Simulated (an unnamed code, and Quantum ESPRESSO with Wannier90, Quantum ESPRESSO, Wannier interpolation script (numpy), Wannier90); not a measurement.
# 1T CrTe2 monolayer: Hall conductivities by two programs

The same cell of 1T CrTe2 monolayer goes through two programs. Which numbers are robust?

Method: PBE, plane waves, spinors with spin–orbit coupling; Wannier interpolation, in the unnamed code, and Quantum ESPRESSO with Wannier90.

### 1. The starting structure

The cell holds 3 atoms: 1 Cr and 2 Te. Its edges and angles: a = 3.800 Å, b = 3.800 Å, c = 16.200 Å, α = 90.0°, β = 90.0°, γ = 120.0°. own sheet built from covalent radii, 13 A of vacuum; start for a relaxation. Vacuum lies along c.

 

### 2. Coarse relaxation

The built sheet is only a guess, so atoms and in-plane cell are relaxed first, cheaply: no spin–orbit coupling and a coarse mesh. The height of the cell is held.

Contents of input.yaml:

```yaml
crystal:
  lattice:
    - [3.80044, 0.0, 0.0]
    - [-1.90022, 3.291278, 0.0]
    - [0.0, 0.0, 16.2]
  atoms:
    - { symbol: Cr, position: [0.0, 0.0, 0.5], spin: 3.0 }
    - { symbol: Te, position: [0.33333333, 0.66666667, 0.59866131] }
    - { symbol: Te, position: [0.66666667, 0.33333333, 0.40133869] }
magnetization:
  spin_polarized: true
kpoints:
  mp_grid: { grid: [5, 5, 1] }
scf:
  occupations: { method: fermi_dirac, width: 0.05 }
  max_iter: 100
hamiltonian:
  xc: pbe
relax:
  adjacent_minimum: "off"
  f_tol: 0.05
  max_steps: 40
  cell: { fix: [c, alpha, beta] }
```

The run is started by

```console
> dft run input.yaml --threads 4 --pin off --max-ram 10240MiB --backend cpu --events-out ev --progress --plain --runs-dir out
```

Numbers of over 12 decimals in the logs are rounded to 6 here.

The program printed:

```text
Engine: dft, aarch64-unknown-linux-gnu
Pseudopotentials: kind: paw
Pseudopotential: Cr, paw, valence charge 14, recommended cutoff 420 eV (normal), Cr.paw
Pseudopotential: Te, paw, valence charge 16, recommended cutoff 420 eV (normal), Te.paw
Functional definition: PBE
  parameter kappa = 0.804
  parameter beta = 0.066725
[...]
F+E_penalty+E_count = -17338.12863885 eV   max|allowed force component| = 4.591e-5 eV/Å   (the final SCF, on the basis selected at the relaxed cell)
  cell:  # Å, volume = 193.7532 Å³
    - [3.716221, 0.0, 0]
    - [-1.858111, 3.218342, 0]
    - [0, 0, 16.2]
  atoms:
    - { symbol: Cr, position: [0, 0, 0.5] }
    - { symbol: Te, position: [0.333333, 0.666667, 0.601965] }
    - { symbol: Te, position: [0.666667, 0.333333, 0.398035] }
[key lines of the parts left out:]
SCF converged after 8 iterations
Magnetization: 2.6023 μB (24.3012 up, 21.6988 down)
Free energy (F): -17338.128639 eV
Fermi energy:    1.031823 eV
P = ⅓ Tr σ = -0.0020 GPa (-0.020 kbar)
```

It took 6.5 s on 4 threads of Arm Neoverse V1, shared host; peak memory 0.53 GiB.

Relaxation path:

| step | energy less that of the first step (eV) | largest force component (eV/Å) | pressure (GPa) | volume (Å³) |
| --- | --- | --- | --- | --- |
| 1 | 0.0000 | 0.0559 | -0.38 | 202.63 |
| 2 | -0.0209 | 0.0915 | -0.20 | 194.00 |
| 3 | -0.0219 | 0.0419 | 0.10 | 193.39 |
| 4 | -0.0222 | 0.0001 | 0.00 | 193.75 |
| 5* | -0.0215 | 0.0000 | 0.00 | 193.75 |

Relaxation steps marked * repeat the geometry before them on a plane-wave basis chosen anew for their cell, so energy and pressure can jump there.

The run keeps the 12 symmetry operations that it works with, so distortions that break them were not tested.

| cell as run | before | after | change |
| --- | --- | --- | --- |
| a (Å) | 3.800 | 3.716 | -2.2 % |
| b (Å) | 3.800 | 3.716 | -2.2 % |

The atoms that moved most (Å, along periodic axes as changes of fractional coordinates times the final cell, across vacuum about the mean position):

| atom | dx | dy | dz | length |
| --- | --- | --- | --- | --- |
| Te3 | 0.000 | 0.000 | -0.054 | 0.054 |
| Te2 | 0.000 | 0.000 | 0.054 | 0.054 |

Final coordinates:

```
Cr Te
1.0
     3.71622    0.00000    0.00000
    -1.85811    3.21834    0.00000
     0.00000    0.00000   16.20000
Cr Te
1 2
Direct
  0.00000 0.00000 0.50000
  0.33333 0.66667 0.60197
  0.66667 0.33333 0.39803
```

### 3. Relaxation

A finer mesh and a tighter force limit finish the relaxation; a new start also renews the basis for the changed cell.

input.yaml, the sections that differ from step 2:

```yaml
crystal:
  lattice:
    - [3.7162214472, 0.0, 0.0]
    - [-1.8581107236, 3.2183421794, 0.0]
    - [0.0, 0.0, 16.2]
  atoms:
    - { symbol: Cr, position: [0.0, 0.0, 0.5], spin: 3.0 }
    - { symbol: Te, position: [0.3333333333, 0.6666666667, 0.6019652137] }
    - { symbol: Te, position: [0.6666666667, 0.3333333333, 0.3980347863] }
kpoints:
  mp_grid: { grid: [7, 7, 1] }
relax:
  adjacent_minimum: "off"
  f_tol: 0.01
  max_steps: 60
  cell: { fix: [c, alpha, beta] }
# magnetization, scf, hamiltonian: as in step 2
```

The program printed:

```text
[...]
Crystal: 3 atoms, lattice volume = 193.753 Å³
Basis set: ecut = 420 eV, 3799 PW (Γ), exchange–correlation on 50×50×240 points (8 copies of the dense FFT grid, shifted against one another)
Bands: 30, of which v1, the nominal top of the filled ones, is band 23 counted from 1 (22 counted from 0)
Symmetry: 12 space group operations
[...]
P = ⅓ Tr σ = -0.0040 GPa (-0.040 kbar)
--- Relaxed structure (3 steps of the walk, 2 accepted, 1 SCFs on fresh bases) ---
[...]
cell:  # Å, volume = 193.3274 Å³
    - [3.712136, 0.0, 0]
    - [-1.856068, 3.214804, 0]
    - [0, 0, 16.2]
  atoms:
    - { symbol: Cr, position: [0, 0.0, 0.500000] }
    - { symbol: Te, position: [0.333333, 0.666667, 0.601559] }
    - { symbol: Te, position: [0.666667, 0.333333, 0.398441] }
[key lines of the parts left out:]
SCF converged after 6 iterations
Magnetization: 2.3299 μB (24.1649 up, 21.8351 down)
Free energy (F): -17338.143248 eV
Fermi energy:    0.958586 eV
```

The job ended after 7.3 s (4 threads; peak memory 0.55 GiB; 26 s of CPU time).

Step by step:

| step | energy less that of the first step (eV) | largest force component (eV/Å) | pressure (GPa) | volume (Å³) |
| --- | --- | --- | --- | --- |
| 1 | 0.0000 | 0.0633 | -0.15 | 193.75 |
| 2 | 0.0002 | 0.0811 | 0.14 | 193.48 |
| 3 | -0.0006 | 0.0007 | 0.00 | 193.33 |
| 4* | -0.0006 | 0.0007 | 0.00 | 193.33 |

Relaxation steps marked * repeat the geometry before them on a plane-wave basis chosen anew for their cell, so energy and pressure can jump there. Relaxation step 2 was tried and not accepted.

Forces are held to the 12 operations that the run works with; a distortion that breaks them can't arise in this run.

| cell as run | before | after | change |
| --- | --- | --- | --- |
| a (Å) | 3.716 | 3.712 | -0.1 % |
| b (Å) | 3.716 | 3.712 | -0.1 % |

The relaxed structure:

```cif
data_structure
_symmetry_space_group_name_H-M 'P 1'
_symmetry_Int_Tables_number 1
_cell_length_a 3.7121
_cell_length_b 3.7121
_cell_length_c 16.2000
_cell_angle_alpha 90.000
_cell_angle_beta 90.000
_cell_angle_gamma 120.000
_cell_volume 193.33
loop_
_atom_site_label
_atom_site_type_symbol
_atom_site_fract_x
_atom_site_fract_y
_atom_site_fract_z
_atom_site_occupancy
Cr1 Cr 0.00000 0.00000 0.50000 1
Te2 Te 0.33333 0.66667 0.60156 1
Te3 Te 0.66667 0.33333 0.39844 1
```

The net moment goes from 2.60 to 2.33 μB between the two meshes, so the state isn't converged in the mesh.

The relaxations use PAW potentials, the runs below norm-conserving ones.

### 4. SCF on spinors, the unnamed code

Anomalous and spin Hall currents need spin–orbit coupling here, so the states are spinors from the start. The run fixes the density and the energy scale for the windows of the Wannier step. With the coupling on, the direction of the moments lowers the symmetry and decides which components may be finite. A path through the zone is solved too, as a test for the model.

Starting order: parallel moments, majority spin along (0.00, 0.00, 1.00).

Contents of input.yaml:

```yaml
crystal:
  lattice:
    - [3.7121362395, 0.0, 0.0]
    - [-1.8560681197, 3.2148042857, 0.0]
    - [0.0, 0.0, 16.2]
  atoms:
    - { symbol: Cr, position: [0.0, 0.0, 0.5], spin: 3.0, spin_axis: [0.0, 0.0, 1.0] }
    - { symbol: Te, position: [0.3333333333, 0.6666666667, 0.6015587613] }
    - { symbol: Te, position: [0.6666666667, 0.3333333333, 0.3984412387] }
kpoints:
  mp_grid: { grid: [7, 7, 1] }
  band_path:
    path:
      - [0.0, 0.0, 0.0]
      - [0.5, 0.0, 0.0]
      - [0.3333333333, 0.3333333333, 0.0]
      - [0.0, 0.0, 0.0]
    npoints: 15
scf:
  occupations: { method: fermi_dirac, width: 0.05 }
  n_extra_bands: 12
  max_iter: 120
hamiltonian:
  xc: pbe
  pseudopotentials: { kind: nc_fr }
magnetization:
  noncollinear: true
  spin_orbit: true
basis:
  ecutwfc: 1020.0
output:
  write_bands: true
  eigenvalues: true
checkpoint:
  write: ck
```

The program printed:

```text
Warning: basis.ecutwfc = 1020 eV is below the records' recommended 1278.935154 eV, and the density's cutoff is lower with it unless basis.ecutrho_ratio is high enough to keep the records' density cutoff: compare with a run at a higher cutoff
[...]
Crystal: 3 atoms, lattice volume = 193.327 Å³
Basis set: ecut = 1020 eV, 14413 PW (Γ)
[...]
k-point 0: bands = [... 42 lower, 0.2776, 2.1429, 2.3466, 2.6873, 2.6905, 2.8357, 2.8402, 3.0406, ... 8 higher]
  k-point 1: bands = [... 42 lower, 0.5068, 0.8359, 1.6504, 1.6922, 2.4022, 2.6804, 3.0513, 3.2679, ... 8 higher]
  k-point 2: bands = [... 42 lower, 0.2473, 0.3032, 0.8796, 1.0250, 1.6706, 2.3740, 2.6523, 3.5289, ... 8 higher]
  k-point 7: bands = [... 42 lower, -0.5443, -0.2329, 0.3692, 0.6368, 0.8650, 2.3294, 3.0216, 3.2304, ... 8 higher]
[key lines of the parts left out:]
SCF converged after 15 iterations
Magnetization: |M| = 2.3950 μB,  M = (+0.0000, +0.0000, +2.3950) μB
Free energy (F): -8121.928624 eV
Fermi energy:    1.076065 eV
```

Elapsed: 2.3 min, on 4 threads; peak memory 3 GiB; 9 min of CPU time.

This step gave:

- Fermi energy: 1.076 eV
- magnetization: 2.395 μB

The run ends ferromagnetic, in the typed pattern.

The cutoff lies under the one recommended for these potentials, to save time; total energies need not be converged at it.

### 5. Topological invariants

The run restarts from the converged density, follows the filled states over planes of the zone, and reads parities where the symmetry of the state allows it.

input.yaml, the sections that differ from step 4:

```yaml
kpoints:
  mp_grid: { grid: [7, 7, 1] }
checkpoint:
  read: ck
output:
  topological_invariants: true
# crystal, scf, hamiltonian, magnetization, basis: as in step 4
```

The program printed:

```text
[...]
Crystal: 3 atoms, lattice volume = 193.327 Å³
Basis set: ecut = 1020 eV, 14413 PW (Γ)
Bands: 58, of which v1, the nominal top of the filled ones, is band 46 counted from 1 (45 counted from 0)
Symmetry: 6 space group operations + 6 with time reversal
[...]
k-points: 8 of 49 (time reversal used)
[...]
smallest direct gap kept (no minimum is searched for): 0.0019 eV, known to 2.8e-3 eV, at k = (0.0045, 0.9978, 0.0000) in reciprocal vectors
  plane       C
  k3 = 0      –   in a cell that reaches it, or an image of one, bands 46 and 47 are not found separated: smallest gap kept 0.0019 eV, known to 2.8e-3 eV, at k = (0.0045, 0.9978, 0.0000) in reciprocal vectors
[key lines of the parts left out:]
Converged-ψ floor refinement (derivative, response, wavefunction or occupation consumer): ⟨swp⟩=8.8  Hψ=1959  notcnv=0
SCF converged after 3 iterations
Magnetization: |M| = 2.3950 μB,  M = (+0.0000, +0.0000, +2.3950) μB
Free energy (F): -8121.928624 eV
Fermi energy:    1.076104 eV
```

The job ended after 2 min (4 threads; peak memory 2.6 GiB).

Planes of the zone:

| normal | place | result |
| --- | --- | --- |
| b3 | centre | bands touch or are unresolved |

The lowest 46 bands and the next ones touch, or come too close for this mesh to tell, so no index of the whole zone is read.

### 6. Overlaps and projections

The dense sums are done on a tight-binding model made from this coarse mesh. The frozen window covers the Fermi energy, where the model has to be best; the outer window reaches high to give the trial orbitals states to project on.

Trial orbitals: Cr 4s, Cr 3d, Te 5s and Te 5p (28 spinor functions). The windows are counted from the Fermi energy of the run before: outer to 10.9 eV above it, frozen to 3.0 eV.

Changes to input.yaml since step 5:

```diff
@@ -25,3 +25,12 @@
   read: ck
+  post_process_only: true
 output:
-  topological_invariants: true
+  wannier:
+    kmesh: [4, 4, 1]
+    projections:
+      - { species: Cr, l: s, shell: 4 }
+      - { species: Cr, l: d, shell: 3 }
+      - { species: Te, l: s, shell: 5 }
+      - { species: Te, l: p, shell: 5 }
+    seedname: w
+    disentanglement: { window: [-11.14, 11.94], frozen_window: [-11.14, 4.08] }
```

The program printed:

```text
[...]
Crystal: 3 atoms, lattice volume = 193.327 Å³
Basis set: ecut = 1020 eV, 14413 PW (Γ)
Bands: 58, of which v1, the nominal top of the filled ones, is band 46 counted from 1 (45 counted from 0)
Symmetry: 6 space group operations + 6 with time reversal
[...]
k-points: 8 of 49 (time reversal used)
Projection manifold: j_resolved (fully-relativistic pseudo-atomic orbitals)
[...]
--- Band table (eV; the first three rows and the last of 8) ---
  k-point 0: bands = [... 42 lower, 0.2776, 2.1429, 2.3466, 2.6873, 2.6905, 2.8357, 2.8402, 3.0406, ... 8 higher]
  k-point 1: bands = [... 42 lower, 0.5068, 0.8359, 1.6504, 1.6922, 2.4022, 2.6804, 3.0513, 3.2679, ... 8 higher]
  k-point 2: bands = [... 42 lower, 0.2473, 0.3032, 0.8796, 1.0250, 1.6706, 2.3740, 2.6523, 3.5289, ... 8 higher]
  k-point 7: bands = [... 42 lower, -0.5443, -0.2329, 0.3692, 0.6368, 0.8650, 2.3294, 3.0216, 3.2304, ... 8 higher]
[key lines of the parts left out:]
Magnetization: |M| = 2.3950 μB,  M = (+0.0000, +0.0000, +2.3950) μB
Free energy (F): -8121.928624 eV
Fermi energy:    1.076065 eV
```

It took 97 s on 4 threads; peak memory 2.3 GiB.

The run warns that some states missed the solver's threshold; the test on the path below shows whether that reached the model.

The run wrote the overlaps, projections and energies for the next step.

### 7. Berry-phase sums

Now the model is summed over the zone. Several meshes show the convergence; the finer ones use the symmetry of the state to skip equivalent points.

A script picks the subspace from the projections, lowers the spread by a short descent, and takes spin and orbital operators from the orthonormalised projections. Pairs of states closer than 0.02 eV are damped in the spin and orbital sums (the key broadening serves the optics alone). Meshes are rounded to multiples of the Wannier mesh, and the results are averaged over the point group, which imposes its zeros and equalities. The tops of the windows are set anew from the energies on the Wannier mesh. The cell holds 16.2 Å along the normal, vacuum included. Logs give S/cm of that cell; tables and results give the sheet's conductance, and components with a current or field along the normal have no meaning. The axis is that of the majority spin, which the programs print as a positive magnetization.

Contents of berry.in:

```
seed = w
model = projections
fermi_energy = 1.07606
temperature = 100
threads = 4
electrons = 18
moments = 0.000 0.000 2.514  -0.000 0.000 -0.120  -0.000 -0.000 -0.120
meshes = 52 52 1  108 108 1  164 164 1
reduce_mesh = true
outer_window = -11.14 11.60
frozen_window = -11.14 4.08
subspace_iterations = 15
spread_steps = 150
start = atomic
broadening = 0.1
plane = -0.5 -0.5 -0.0  1 0 0  0 1 0
plane_points = 61
node_window = 0.2
node_mesh = 14
tight_binding_limit = true
bands_file = bands.tsv
path = 0 0 0  0.5 -0 -0  0.33333333 0.33333333 -0  0 0 0
check_window = 1.5
```

The run is started by

```console
> python berry.py berry.in
```

The program printed:

```text
Wannier interpolation of Berry-phase quantities

 bands 78, functions 28, k-points 16 (4 4 1), neighbours 8
 states in the outer window: 46 to 48; frozen: 23 to 25
 subspace: Omega_I = 39.0491 A^2 after 15 iterations; least singular value of the projections 2.36e-01; spread descent 87 steps; share on the trial orbitals 0.9771
 total spread 48.8298 A^2
   n      centre (A)                     spread (A^2)
   1    0.0000    0.0000    8.1000     4.5223
   2    0.0000    0.0000    8.1000     5.0594
   3    0.0000    0.0000    8.1000     0.8037
   4    0.0000    0.0000    8.1000     1.2971
   5    0.0000    0.0000    8.1000     0.8193
   6    0.0000    0.0000    8.1000     1.0602
[...]
sums are averaged over 12 operations of the point group (6 with time reversal)
 Fermi level of the model for 18 electrons at 100 K: 1.0841 eV (+8 meV from the typed one)

 bands on the path within 1.5 eV of the Fermi level: miss against the run's own, r.m.s. 31.1 meV, largest 179 meV (677 levels)
 model ready after 2 s

 anomalous Hall conductivity at the Fermi level (S/cm)
   mesh            T = 0: yz          zx          xy    |  T: yz          zx          xy       seconds   points summed
   52   52    1          0.0         0.0        67.4  |         0.0         0.0        66.1       1.2      2704
  108  108    1          0.0         0.0        59.2  |         0.0         0.0        58.9       0.6      1200
  164  164    1          0.0         0.0        57.9  |         0.0         0.0        57.9       1.2      2576
 mesh 52 52 1: spin Hall z:xy x:yz y:zx      30.9      -0.2      -3.8; orbital     334.0      31.9      50.1; Nernst   0.000   0.000   0.038
 mesh 108 108 1: spin Hall z:xy x:yz y:zx      26.9      -0.1      -0.3; orbital     342.2      31.3      45.0; Nernst   0.000   0.000   0.058
 mesh 164 164 1: spin Hall z:xy x:yz y:zx      26.5      -0.1      -0.2; orbital     343.3      31.2      44.3; Nernst   0.000   0.000   0.067
 without the off-diagonal position elements, mesh 108 108 1, at T:         0.0         0.0        56.7
 largest part removed by the averaging on the shifted mesh 52 52 1 (noise of model and mesh): ahc 0, shc 26, ohc 22

 at the Fermi level, T = 100 K: states below 18.001, density of states 1.564 /eV a cell
 anomalous Nernst conductivity yz zx xy (A/(m K)):     0.000     0.000     0.067
 plasma energies xx yy zz (eV):    2.231    2.231    0.000
 spin moment of the model (muB):    0.000    0.000    2.514
 orbital moment about the atoms (muB):   0.0000   0.0000  -0.0247
 spin Hall conductivity ((hbar/e) S/cm); rows current, columns field
   x        46.5        0.0        0.0
             0.0      -46.5       -0.1
             0.0        0.2        0.0
   y         0.0      -46.5        0.1
           -46.5        0.0        0.0
            -0.2        0.0        0.0
   z         0.0       26.5        0.0
           -26.5        0.0        0.0
             0.0        0.0        0.0
 orbital (atom-centred) Hall conductivity ((hbar/e) S/cm); rows current, columns field
   x        99.6        0.0        0.0
             0.0      -99.6       31.2
             0.0      -44.3        0.0
   y         0.0      -99.6      -31.2
           -99.6        0.0        0.0
            44.3        0.0        0.0
   z         0.0      343.3        0.0
          -343.3        0.0        0.0
             0.0        0.0        0.0
[...]
curvature map on 61 x 61 points: largest |Omega| x y z (A^2)        1.0        0.7       36.5

 touching points of neighbouring bands within 0.2 eV: 0 found (0 s; the search isn't exhaustive)
    k (fractional)              lower band  E-EF (eV)  Chern number

 done after 8 s
```

Wall time 8.1 s (4 threads); peak memory 0.14 GiB.

The model follows the run's bands within 1.5 eV of the Fermi energy to 31 meV r.m.s. and 179 meV at worst, inside the 50 and 400 meV that were set as limits.

On the meshes from coarse to fine the Hall conductance at 100 K reads 0.276, 0.246 and 0.242 e²/h. The last step changes it by about 2 %.

On the meshes from coarse to fine the spin Hall component z:xy at 100 K reads 0.129, 0.112 and 0.111 (hbar/e) e²/h. The value is small, and the last step changes it by about 0.002.

T = 100 K, mesh [164, 164, 1]. The anomalous Hall conductivity, xy by shift of the Fermi energy, zero at the neutral filling:

| shift of the Fermi energy (eV) | anomalous Hall conductivity, xy (e²/h) |
| --- | --- |
| -1.50 | 0.126 |
| -1.40 | 0.557 |
| -1.35 | 0.871 |
| -1.25 | 2.97 |
| -1.20 | 4.11 |
| -1.10 | 4.24 |
| -1.00 | -0.213 |
| -0.95 | -2.66 |
| -0.85 | -1.71 |
| -0.75 | -0.367 |
| -0.70 | -0.78 |
| -0.60 | 2.01 |
| -0.55 | -0.009 |
| -0.45 | -0.685 |
| -0.35 | -0.056 |
| -0.30 | 0.112 |
| -0.20 | 0.53 |
| -0.10 | 0.412 |
| -0.05 | 0.32 |
| 0.00 | 0.242 |
| 0.05 | 0.199 |
| 0.10 | 0.197 |
| 0.20 | 0.226 |
| 0.30 | 0.177 |
| 0.35 | 0.24 |
| 0.45 | 0.136 |
| 0.55 | 0.284 |
| 0.60 | 0.253 |
| 0.70 | 0.161 |
| 0.75 | 0.099 |
| 0.85 | -0.031 |
| 0.95 | -0.185 |
| 1.00 | -0.286 |
| 1.10 | -0.759 |
| 1.20 | -0.631 |
| 1.25 | -0.663 |
| 1.35 | -0.727 |
| 1.40 | -0.754 |
| 1.50 | -0.832 |

T = 100 K, mesh [164, 164, 1]. Table of spin Hall conductivity, z:xy by shift of the Fermi energy, zero at the neutral filling:

| shift of the Fermi energy (eV) | spin Hall conductivity, z:xy ((hbar/e) e²/h) |
| --- | --- |
| -1.50 | 0.084 |
| -1.35 | -0.531 |
| -1.20 | 0.586 |
| -1.05 | 1.44 |
| -0.95 | 0.047 |
| -0.80 | 0.276 |
| -0.65 | 0.273 |
| -0.50 | 0.282 |
| -0.35 | 0.552 |
| -0.20 | 0.25 |
| -0.05 | 0.158 |
| 0.00 | 0.111 |
| 0.05 | 0.076 |
| 0.20 | 0.047 |
| 0.35 | 0.183 |
| 0.50 | 0.312 |
| 0.65 | 0.283 |
| 0.80 | 0.241 |
| 0.95 | 0.146 |
| 1.05 | 0.023 |
| 1.20 | -0.019 |
| 1.35 | -0.087 |
| 1.50 | -0.171 |

(Part 1 of 2 ends here.)

[Logs and program files are shortened in this print: banners, set-up blocks, solver, clock and traceback lines can be left out without a mark of their own.]

[Logs are printed without paths, hosts, clocks, repeated set-up lines and the standing remarks that a program may print on its own settings, such as how far it seeks lower states.]

[Hosts, paths, dates, database ids (printed as entryN), source tags and the programs' standing remarks are cut or masked in the printed files.]

[Where a cell is said to come from a database of computed structures, the database is the Materials Project.]

[Lattice constants of own cells that a recipe calls measured were typed without a cited source.]

[This study's Quantum ESPRESSO runs used version 7.5.]
